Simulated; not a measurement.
# Simulated STM of Hf(0001)-(2x2)-Cu surface alloy, part 2 of 4

Wanted: filled- and empty-state images of Hf(0001)-(2x2)-Cu surface alloy.

Plane-wave DFT, PBE, built-in PAW (the session's first sound run).

So far, work function, upper face (eV): step 2 (relaxation) 3.94.

### 3. Images and spectra

This step: plane-wave DFT, PBE, built-in PAW; Tersoff-Hamann images.

In the Tersoff-Hamann model the current follows the density of the states between the Fermi level and the bias, at the tip's place. That density is a faint tail, so the mesh is dense, empty bands are added and converged tightly, and narrow windows give the spectrum.

File input.yaml:

```yaml
crystal:
  lattice:
    - [6.4, 0.0, 0.0]
    - [3.2, 5.5425625842, 0.0]
    - [0.0, 0.0, 24.8936]
  atoms:
    - { symbol: Hf, position: [0.3333333333, 0.3333333333, 0.3414532249] }
    - { symbol: Hf, position: [0.3333333333, 0.8333333333, 0.3414532249] }
    - { symbol: Hf, position: [0.8333333333, 0.3333333333, 0.3414532249] }
    - { symbol: Hf, position: [0.8333333333, 0.8333333333, 0.3414532249] }
    - { symbol: Hf, position: [0.0, 0.0, 0.4431339782] }
    - { symbol: Hf, position: [0.0, 0.5, 0.4431339782] }
    - { symbol: Hf, position: [0.5, 0.0, 0.4431339782] }
    - { symbol: Hf, position: [0.5, 0.5, 0.4431339782] }
    - { symbol: Hf, position: [0.3344735716, 0.3344735716, 0.5486613154] }
    - { symbol: Hf, position: [0.3344735716, 0.8310528568, 0.5486613154] }
    - { symbol: Hf, position: [0.8310528568, 0.3344735716, 0.5486613154] }
    - { symbol: Hf, position: [0.8333333333, 0.8333333333, 0.5458633563] }
    - { symbol: Hf, position: [-0.0033858099, -0.0033858099, 0.6428003142] }
    - { symbol: Hf, position: [-0.0033858099, 0.5067716198, 0.6428003142] }
    - { symbol: Hf, position: [0.5067716198, -0.0033858099, 0.6428003142] }
    - { symbol: Cu, position: [0.5, 0.5, 0.6361162386] }
kpoints:
  mp_grid: { grid: [12, 12, 1] }
hamiltonian:
  xc: pbe
scf:
  occupations: { method: fermi_dirac, width: 0.05 }
  convergence: { dr2_threshold: 1.0e-09 }
  n_extra_bands: 31
efield:
  axis: 3
  dipole_correction: true
  ramp_position: 0.97
  ramp_width: 0.06
output:
  band_densities:
    - { e_range: [-0.05, 0] }
    - { e_range: [-0.4, 0] }
    - { e_range: [-1.2, 0] }
    - { e_range: [0, 0.05] }
    - { e_range: [0, 0.4] }
    - { e_range: [0, 1.2] }
    - { e_range: [-2.0, -1.8] }
    - { e_range: [-1.8, -1.6] }
    - { e_range: [-1.6, -1.4] }
    - { e_range: [-1.4, -1.2] }
    - { e_range: [-1.2, -1.0] }
    - { e_range: [-1.0, -0.8] }
    - { e_range: [-0.8, -0.6] }
    - { e_range: [-0.6, -0.4] }
    - { e_range: [-0.4, -0.2] }
    - { e_range: [-0.2, 0.0] }
    - { e_range: [0.0, 0.2] }
    - { e_range: [0.2, 0.4] }
    - { e_range: [0.4, 0.6] }
    - { e_range: [0.6, 0.8] }
    - { e_range: [0.8, 1.0] }
    - { e_range: [1.0, 1.2] }
    - { e_range: [1.2, 1.4] }
    - { e_range: [1.4, 1.6] }
    - { e_range: [1.6, 1.8] }
    - { e_range: [1.8, 2.0] }
  band_residual_tolerance: 0.0001
  dos: { projected: true, e_range: [-5, 4] }
  write_potential: true
  write_density: true
  volumetric_format: npy
```

Launch:

```bash
dft run input.yaml --threads 4 --pin off --max-ram 12288MiB --backend cpu --events-out ev --progress --plain --runs-dir out
```

Numbers of over 12 decimals in the logs are rounded to 6 here.

Output:

```text
[...]
Crystal: 16 atoms, lattice volume = 883.036 Å³
Basis set: ecut = 420 eV, 17363 PW (Γ)
Bands: 236, of which v1, the nominal top of the filled ones, is band 205 counted from 1 (204 counted from 0)
Symmetry: 6 space group operations
[...]
k-points: 19 of 144 (time reversal used)
[...]
SCF iter   1: F=—  HF=-242437.976434 eV  |F-HF|=—  |Δ(HF+E_count)|=         —  Δρ=7.34e-3  dr2=9.22e0  ethr=1.77e-3  p=0.024 e·Å  D=4.87e-3 V/Å  ΔV_dip=-0.12 eV  dr2_dipole=1.04e-1  V_vac-E_F(+/−)=4.33/4.46 eV  ⟨swp⟩=6.3  Hψ=14136  notcnv=0  defer=51
[...]
SCF iter  14: F=-242437.689671 eV  HF=-242437.689671 eV  |F-HF|=8.73e-11  |Δ(HF+E_count)|=   2.97e-9  Δρ=2.35e-7  dr2=5.02e-10  ethr=1.00e-12  p=0.099 e·Å  D=2.04e-2 V/Å  ΔV_dip=-0.51 eV  dr2_dipole=7.34e-12  V_vac-E_F(+/−)=3.91/4.41 eV  ⟨swp⟩=15.8  Hψ=16829  notcnv=0
SCF 1 converged in 14 iterations: F = -242437.689671 eV  dr2 = 5.02e-10
[...]
NSCF: frozen V_eff on 19 k-points
efield: sawtooth ramp at fractional position 0.9700 (kept from the solve that this one continues, or follows in the run), width 0.0600; the density the first Hamiltonian is built on has a dipole p = 0.099 e·Å; the dipole correction subtracts the counter field D = 2.04e-2 V/Å, which shifts the + side's vacuum level by -0.51 eV against the − side's; the planar-averaged density in the ramp window peaks in size at 1.4e-6 e/Å³
[...]
SCF converged after 14 iterations
Free energy (F): -242437.689671 eV
[...]
Internal energy: -242437.497828 eV  (E = F + TS)
E sigma→0 (E₀):  -242437.593749 eV
Entropy (-TS):   -0.191843 eV (-11.990 meV/atom)
Fermi energy:    5.374365 eV
Dipole field:    D = 0.020369 V/Å  (p = 0.099398 e·Å, saw-weighted, corrected)
Work function:   Φ+ = 3.9068 eV   Φ− = 4.4139 eV
[...]
--- Band table (eV; the first three rows and the last of 19) ---
  k-point 0: bands = [... 201 lower, 5.5976, 5.6677, 5.6677, 5.8339, 6.0209, 6.0209, 6.1043, 6.1876, ... 27 higher]
  k-point 1: bands = [... 201 lower, 5.5741, 5.6494, 5.6569, 5.7965, 5.9468, 6.0123, 6.0701, 6.1550, ... 27 higher]
  k-point 2: bands = [... 201 lower, 5.5078, 5.5984, 5.6125, 5.6928, 5.7773, 5.9354, 5.9741, 6.0840, ... 27 higher]
  k-point 18: bands = [... 201 lower, 4.8566, 4.9847, 5.0021, 5.1046, 5.1576, 5.2735, 5.2844, 5.3491, ... 27 higher]
--- Band densities, each state counted as filled ---
  window                                       electrons  max residual (eV)  cut levels
  e_range: [-0.05, 0]                           0.611111             2.8e-6           0
  e_range: [-0.4, 0]                            8.375000             2.8e-6           0
  e_range: [-1.2, 0]                           25.722222             2.8e-6           0
  e_range: [0, 0.05]                            1.416667             4.7e-6           0
  e_range: [0, 0.4]                             9.277778             2.3e-5           0
  e_range: [0, 1.2]                            28.458333             2.3e-5           0
  e_range: [-2, -1.8]                           1.625000             9.4e-7           0
  e_range: [-1.8, -1.6]                         3.305556             1.2e-6           0
  e_range: [-1.6, -1.4]                         2.055556             9.4e-7           0
  e_range: [-1.4, -1.2]                         3.222222             8.0e-7           0
  e_range: [-1.2, -1]                           3.805556             8.2e-7           0
  e_range: [-1, -0.8]                           6.041667             8.9e-7           0
  e_range: [-0.8, -0.6]                         4.194444             8.7e-7           0
  e_range: [-0.6, -0.4]                         3.305556             8.5e-7           0
  e_range: [-0.4, -0.2]                         3.444444             8.8e-7           0
  e_range: [-0.2, 0]                            4.930556             2.8e-6           0
  e_range: [0, 0.2]                             4.958333             1.9e-5           0
  e_range: [0.2, 0.4]                           4.319444             2.3e-5           0
  e_range: [0.4, 0.6]                           4.763889             3.0e-5           0
  e_range: [0.6, 0.8]                           5.013889             2.4e-5           0
  e_range: [0.8, 1]                             5.027778             1.9e-5           0
  e_range: [1, 1.2]                             4.375000             8.1e-6           0
  e_range: [1.2, 1.4]                           4.388889             7.1e-6           0
  e_range: [1.4, 1.6]                           4.541667             1.8e-5           0
  e_range: [1.6, 1.8]                           3.819444             3.7e-6           0
  e_range: [1.8, 2]                             3.305556             2.3e-6           0
```

The job ended after 8.9 min (4 threads of Arm Neoverse V1, shared host; peak memory 6.7 GiB).

The column dr2 measures how far the density is from self-consistency, as an energy; F and HF (Harris–Foulkes) agree once it is small.

This step gave:

```
energy at zero smearing        : -242437.5937 eV
work function, upper face      : 3.907 eV
work function, lower face      : 4.414 eV
dipole along the normal        : 0.09940 e·Å
decay constant at -0.05 V      : 0.9579 Å⁻¹
decay constant at -0.4 V       : 1.048 Å⁻¹
decay constant at -1.2 V       : 1.095 Å⁻¹
decay constant at +0.05 V      : 0.9562 Å⁻¹
decay constant at +0.4 V       : 0.9539 Å⁻¹
decay constant at +1.2 V       : 0.9363 Å⁻¹
step between the vacuum levels : -0.5070 eV
```

Tip height over the top atom over a1 and a2. Constant current at the density 2.258e-04 e/Å^3, sample bias +0.05 V.

Values in Å, 12 rows by 16 columns, each cell a mean:
```
3.03 3.07 3.12 3.15 3.17 3.16 3.13 3.08 3.03 2.99 2.98 2.99 2.99 2.99 2.99 3.00
2.98 2.98 3.00 3.02 3.04 3.04 3.03 3.01 2.99 2.97 2.98 3.00 3.01 3.01 3.00 2.98
2.97 2.94 2.92 2.91 2.90 2.89 2.89 2.89 2.90 2.92 2.94 2.97 3.00 3.01 3.01 2.99
2.97 2.94 2.89 2.85 2.80 2.77 2.75 2.76 2.79 2.83 2.88 2.93 2.96 2.99 2.99 2.99
2.98 2.95 2.90 2.84 2.77 2.70 2.66 2.65 2.67 2.73 2.80 2.87 2.92 2.96 2.99 2.99
3.03 3.00 2.95 2.89 2.80 2.71 2.64 2.60 2.60 2.65 2.72 2.81 2.89 2.96 3.01 3.03
3.11 3.10 3.06 2.99 2.90 2.79 2.70 2.63 2.60 2.62 2.68 2.78 2.88 2.97 3.05 3.09
3.19 3.20 3.18 3.12 3.04 2.93 2.83 2.73 2.68 2.67 2.70 2.77 2.87 2.98 3.09 3.15
3.23 3.26 3.26 3.23 3.17 3.07 2.97 2.86 2.79 2.76 2.76 2.80 2.88 2.98 3.09 3.18
3.22 3.27 3.30 3.29 3.25 3.18 3.09 2.98 2.91 2.86 2.84 2.86 2.90 2.97 3.07 3.16
3.17 3.23 3.28 3.29 3.27 3.23 3.16 3.07 2.99 2.94 2.92 2.92 2.93 2.96 3.03 3.11
3.09 3.15 3.21 3.23 3.24 3.21 3.17 3.10 3.03 2.98 2.97 2.97 2.97 2.97 2.99 3.04
```
Columns: a1 from 0 to 0.978; rows upwards: a2 from 0 to 0.978.

Tip height over the top atom over a1 and a2. Constant current at the density 7.359e-05 e/Å^3, sample bias +0.4 V.

Ten even steps from '_' (4.25 Å) to '@' (4.63 Å):
```
####%%%%%%%%%%%%%%%%############%%%%%%########
##############################%%%%%%%%%%%%####
########**************########%%%%%%%%%%%%%%##
####********++++++++******######%%%%%%%%%%%%##
####****++++++======++++++****####%%%%%%%%%%%%
####****++======----======++****####%%%%%%%%%%
####**++++==----::::::----==++****####%%%%%%%%
####**++++==--::::....::::--==++****####%%%%##
####****++==--::..........::--==++****########
####****++==--::..________..::--==++**########
######**++==--::..__________..::--==++**######
######****++==--....________..::--==++**######
%%%%####**++==--::..________....::==++****####
%%%%%%%%##**++==--::....____....::--==++**##%%
%%%%%%%%%%##**++==--::........::::--==++**##%%
%%@@@@@@%%%%##**++==----::::::::--====++**##%%
%%@@@@@@@@%%%%##**++====----------==++++**##%%
%%@@@@@@@@@@%%%%##**++++============++****##%%
%%@@@@@@@@@@@@%%%%##****++++++++++++++****##%%
%%@@@@@@@@@@@@@@%%%%##********++++******####%%
%%%%@@@@@@@@@@@@%%%%######**************####%%
%%%%%%@@@@@@@@@@%%%%%%########################
##%%%%%%%%%%%%%%%%%%%%########################
```
Columns: a1 from 0 to 0.978; rows upwards: a2 from 0 to 0.978.

Tip height over the top atom over a1 and a2. Constant current at the density 2.605e-03 e/Å^3, sample bias +1.2 V.

Values in Å, 12 rows by 16 columns, each cell a mean:
```
3.05 3.03 3.03 3.04 3.04 3.04 3.03 3.03 3.04 3.07 3.11 3.14 3.15 3.14 3.10 3.07
3.08 3.04 3.01 2.99 2.98 2.98 2.98 2.99 3.02 3.06 3.11 3.14 3.17 3.17 3.15 3.12
3.11 3.07 3.01 2.96 2.91 2.89 2.89 2.92 2.96 3.02 3.07 3.12 3.15 3.17 3.16 3.14
3.11 3.08 3.02 2.95 2.87 2.80 2.78 2.79 2.85 2.93 3.00 3.07 3.11 3.13 3.14 3.13
3.08 3.06 3.01 2.95 2.85 2.75 2.68 2.66 2.70 2.80 2.89 2.98 3.04 3.07 3.09 3.09
3.05 3.04 3.00 2.95 2.87 2.76 2.66 2.59 2.60 2.68 2.78 2.88 2.96 3.01 3.04 3.05
3.03 3.03 3.01 2.98 2.91 2.82 2.73 2.63 2.60 2.63 2.71 2.81 2.90 2.96 3.01 3.03
3.05 3.06 3.05 3.03 2.98 2.91 2.84 2.76 2.71 2.70 2.73 2.80 2.88 2.95 3.00 3.04
3.07 3.09 3.09 3.08 3.04 2.99 2.94 2.89 2.85 2.83 2.84 2.86 2.90 2.95 3.01 3.05
3.07 3.10 3.12 3.11 3.09 3.05 3.01 2.98 2.96 2.96 2.96 2.96 2.96 2.98 3.01 3.04
3.05 3.08 3.10 3.11 3.10 3.07 3.04 3.02 3.02 3.03 3.05 3.05 3.04 3.03 3.02 3.03
3.03 3.04 3.06 3.08 3.08 3.07 3.05 3.03 3.04 3.07 3.10 3.11 3.11 3.09 3.06 3.04
```
Columns: a1 from 0 to 0.978; rows upwards: a2 from 0 to 0.978.

Tip height over the top atom over a1 and a2. Constant current at the density 6.246e-06 e/Å^3, sample bias -0.05 V.

Ten even steps from '0' (4.31 Å) to '9' (4.70 Å):
```
56678888876543211111234
45567777776543211000123
23456666666543211000012
22345556655543211000001
12234445554443221000001
11223344444433221100001
11222333333333222111111
12222222222222222221111
22222222222222222222222
33333222221122223333333
44443332221112223344444
55554433221111223445555
66665544322111223445666
77776654432222223455677
88887765443222223456678
88998876544322223456678
89999887654332223445678
89999988765432223345678
89999998765433222345678
88999999876543222234567
78899999876543222223456
67889998876543221122356
56788888876543211112245
```
Columns: a1 from 0 to 0.978; rows upwards: a2 from 0 to 0.978.

Density over a1 and a2. Constant height 4.5 Å over the top atom, sample bias +1.2 V.

Values in units of 1e-4 e/Å³, 12 rows by 16 columns, each cell a mean:
```
1.8 1.7 1.7 1.7 1.7 1.7 1.7 1.7 1.7 1.8 1.8 1.9 1.9 1.9 1.8 1.8
1.8 1.7 1.6 1.6 1.6 1.6 1.6 1.6 1.7 1.7 1.8 1.9 2.0 2.0 1.9 1.9
1.8 1.7 1.6 1.5 1.5 1.4 1.4 1.5 1.5 1.6 1.7 1.8 1.9 2.0 1.9 1.9
1.8 1.7 1.6 1.5 1.4 1.3 1.3 1.3 1.3 1.5 1.6 1.7 1.8 1.9 1.9 1.9
1.8 1.7 1.6 1.5 1.3 1.2 1.2 1.1 1.2 1.3 1.4 1.5 1.7 1.8 1.8 1.8
1.8 1.7 1.6 1.5 1.4 1.2 1.1 1.1 1.1 1.2 1.3 1.4 1.5 1.6 1.7 1.8
1.7 1.7 1.7 1.6 1.5 1.3 1.2 1.1 1.1 1.1 1.2 1.3 1.4 1.6 1.7 1.7
1.8 1.8 1.8 1.7 1.6 1.5 1.3 1.2 1.2 1.2 1.2 1.3 1.4 1.5 1.6 1.7
1.8 1.8 1.8 1.8 1.7 1.6 1.5 1.4 1.4 1.3 1.3 1.4 1.4 1.5 1.6 1.7
1.8 1.8 1.9 1.9 1.8 1.7 1.7 1.6 1.5 1.5 1.5 1.5 1.5 1.6 1.6 1.7
1.8 1.8 1.9 1.9 1.9 1.8 1.7 1.7 1.7 1.7 1.7 1.7 1.7 1.7 1.7 1.7
1.7 1.8 1.8 1.8 1.8 1.8 1.8 1.7 1.7 1.8 1.8 1.8 1.8 1.8 1.8 1.7
```
Columns: a1 from 0 to 0.978; rows upwards: a2 from 0 to 0.978.

The local density of states 4 A over the top atom by energy, zero at the Fermi level; values in e/(Å³ eV):

```
energy (eV)  mean over the cell  over Cu (atom 16)  over Hf (atom 13)
      -1.90              5.7e-6             5.4e-6             6.1e-6
      -1.70              1.9e-5             2.2e-5             1.9e-5
      -1.50              8.0e-6             9.6e-6             7.1e-6
      -1.30              9.8e-6             1.1e-5             9.2e-6
      -1.10              5.1e-5             3.9e-5             5.7e-5
      -0.90              1.1e-4             1.3e-4             1.1e-4
      -0.70              1.2e-4             9.8e-5             1.3e-4
      -0.50              9.5e-5             5.5e-5             1.0e-4
      -0.30              9.4e-5             6.7e-5             9.4e-5
      -0.10              2.7e-4             1.6e-4             2.9e-4
      -0.03              3.3e-4             2.5e-4             3.6e-4
       0.03              7.0e-4             4.7e-4             7.6e-4
       0.10              5.3e-4             3.1e-4             5.9e-4
       0.30              4.4e-4             2.6e-4             4.9e-4
       0.50              3.9e-4             2.1e-4             4.3e-4
       0.70              2.2e-4             1.4e-4             2.2e-4
       0.90              2.0e-4             1.4e-4             2.0e-4
       1.10              3.0e-4             2.2e-4             3.2e-4
       1.30              2.3e-4             2.0e-4             2.4e-4
       1.50              6.4e-4             2.2e-4             8.0e-4
       1.70              5.1e-4             2.0e-4             6.4e-4
       1.90              7.8e-4             1.2e-4            0.00108
```

States from -1.2 to 0 eV. Table of planar mean of the window's density by height over the top atom:

```
height over the top atom (Å)  planar mean of the window's density (e/Å³)
                        1.50                                      0.0224
                        1.75                                      0.0149
                        2.00                                     0.00951
                        2.25                                     0.00590
                        2.50                                     0.00358
                        2.75                                     0.00214
                        3.00                                     0.00127
                        3.25                                      7.5e-4
                        3.50                                      4.4e-4
                        3.75                                      2.5e-4
                        4.00                                      1.5e-4
                        4.25                                      8.5e-5
                        4.50                                      4.9e-5
                        4.75                                      2.8e-5
                        5.00                                      1.6e-5
                        5.25                                      9.1e-6
                        5.50                                      5.1e-6
                        5.75                                      2.9e-6
                        6.00                                      1.7e-6
                        6.25                                      9.4e-7
                        6.50                                      5.3e-7
                        6.75                                      3.0e-7
                        7.00                                      1.7e-7
```

Projected DOS per atom over height of the atomic layer and energy from the Fermi level. Layers: Hf4 Hf4 Hf4 Hf3Cu from below.

Values in states/eV, 22 rows by 4 columns, each cell a mean:
```
1.14 0.84 0.89 0.80
1.18 1.32 1.03 0.75
0.94 1.19 1.25 1.02
0.89 1.13 1.45 1.49
1.67 1.56 1.28 1.07
1.90 1.21 1.17 1.25
1.80 1.07 0.97 1.26
2.03 0.98 1.08 1.50
1.40 0.85 0.90 1.16
1.25 1.24 1.20 1.59
1.49 1.46 1.46 1.11
1.03 0.95 0.76 0.71
0.55 0.70 0.80 0.94
0.59 0.80 0.72 0.65
0.80 0.96 0.84 2.17
0.74 0.79 0.81 3.73
0.51 0.70 0.84 1.38
0.43 0.59 0.70 0.64
0.35 0.40 0.43 0.41
0.27 0.28 0.27 0.27
0.22 0.22 0.21 0.22
0.16 0.18 0.19 0.16
```
Columns: height of the atomic layer (Å) from 8.5 to 16.0 (not evenly spaced); rows upwards: energy from the Fermi level (eV) from -4.97 to 2.52.

Band density in the ca plane at fractional y = 0.500, with atoms of Hf and Cu within 0.2 Å of it.

Ten steps, logarithmic in the rise over the least value, from '0' (0.00 × 1e-2 Å⁻³) to '9' (2.04 × 1e-2 Å⁻³), each cell a mean:
```
45566554444545444443223566555443210000000000
45565544444444444443334565555432210000000000
45555444433333444444444444444432110000000000
44554454433233333334544433344332110000000000
34554454433233333334543333333322110000000000
34554433333333333444433333333322100000000000
34554433444444444554322234422221100000000000
34554433444455555555312368732221100000000000
34554433445455555555312479841221100000000000
34554433444444445555322346522221100000000000
34554333343343334454322233333221100000000000
34554444333233333344433333333322110000000000
44554454433233333234544333333332110000000000
44555444433233333334444444444432110000000000
45555544443444444443334455455432210000000000
45566554444544444443223565555433210000000000
45566554444555544443223566655443210000000000
```
Columns run along c (16.0 Å, from fractional 0.27 to 0.91 of the cell), rows up along a (6.4 Å). Atoms in or near the plane, at fractional coordinates: Hf at (0.44, 0.00), Hf at (0.44, 0.50), Hf at (0.64, 0.00), Cu at (0.64, 0.50).

Band density in the ca plane at fractional y = 0.500, with atoms of Hf and Cu within 0.2 Å of it.

Ten steps, logarithmic in the rise over the least value, from '0' (0.00 Å⁻³) to '9' (0.38 Å⁻³), each cell a mean:
```
23344444445544444332223445543221000000000000
23444444434444444332223455443221000000000000
23444543333333333333333344333211000000000000
23445543333333333333333333332211000000000000
23445543323333333334332222222110000000000000
23444544333333333345432222222110000000000000
23444554433443334455432134322110000000000000
23344554444444444555532368742110000000000000
23344554445545555555532479852110000000000000
23444554444444444555532246432110000000000000
23444544333343333455432123222110000000000000
23445543333333333334432222222110000000000000
23455543323333333333333222222211000000000000
23445543333333333333333333333211000000000000
23444444333444333333233444443221000000000000
23344444444444444332223455554221000000000000
23344444445545544332222345543221000000000000
```
Columns run along c (16.0 Å, from fractional 0.27 to 0.91 of the cell), rows up along a (6.4 Å). Atoms in or near the plane, at fractional coordinates: Hf at (0.44, 0.00), Hf at (0.44, 0.50), Hf at (0.64, 0.00), Cu at (0.64, 0.50).

Band density in the ca plane at fractional y = 0.500, with atoms of Hf and Cu within 0.2 Å of it.

Values in units of 1e-1 Å⁻³, 9 rows by 16 columns, each cell a mean:
```
0.3 0.6 0.7 0.8 1.1 0.8 0.7 1.0 1.1 1.2 0.7 0.1 0.0 0.0 0.0 0.0
0.3 0.7 0.6 0.5 0.7 0.6 0.6 0.7 0.6 0.5 0.3 0.1 0.0 0.0 0.0 0.0
0.3 0.8 0.6 0.5 0.6 0.5 0.6 0.6 0.3 0.3 0.2 0.1 0.0 0.0 0.0 0.0
0.3 0.6 0.7 0.7 1.0 0.7 0.9 0.7 0.4 1.5 0.2 0.1 0.0 0.0 0.0 0.0
0.3 0.6 0.7 0.9 1.1 1.0 1.1 0.8 1.2 7.0 0.3 0.1 0.0 0.0 0.0 0.0
0.3 0.6 0.7 0.6 0.9 0.6 0.8 0.7 0.3 0.6 0.2 0.1 0.0 0.0 0.0 0.0
0.3 0.8 0.6 0.5 0.6 0.5 0.6 0.6 0.3 0.3 0.2 0.1 0.0 0.0 0.0 0.0
0.3 0.7 0.7 0.6 0.8 0.6 0.6 0.8 0.7 0.7 0.4 0.1 0.0 0.0 0.0 0.0
0.3 0.6 0.7 0.9 1.1 0.8 0.7 1.0 1.2 1.3 0.8 0.1 0.0 0.0 0.0 0.0
```
Columns run along c (16.0 Å, from fractional 0.27 to 0.91 of the cell), rows up along a (6.4 Å). Atoms in or near the plane, at fractional coordinates: Hf at (0.44, 0.00), Hf at (0.44, 0.50), Hf at (0.64, 0.00), Cu at (0.64, 0.50).

By hand: a state at energy E under a flat barrier decays with κ = 0.512 √(barrier in eV) Å⁻¹. For the window at +0.05 V the mean barrier is 3.91 − (+0.03) = 3.88 eV, so κ = 1.01 Å⁻¹ for states at the zone centre; the fit gives 0.96 Å⁻¹. It is smaller, as where the barrier has not reached its full height so near the surface.

Over the biases and setpoints the corrugation runs from 0.21 to 0.76 Å.

(Continued in part 3 of 4.)

[Logs are printed without paths, hosts, clocks, repeated set-up lines and the standing remarks that a program may print on its own settings, such as how far it seeks lower states.]

[Hosts, paths, dates, database ids (printed as entryN), source tags and the programs' standing remarks are cut or masked in the printed files.]
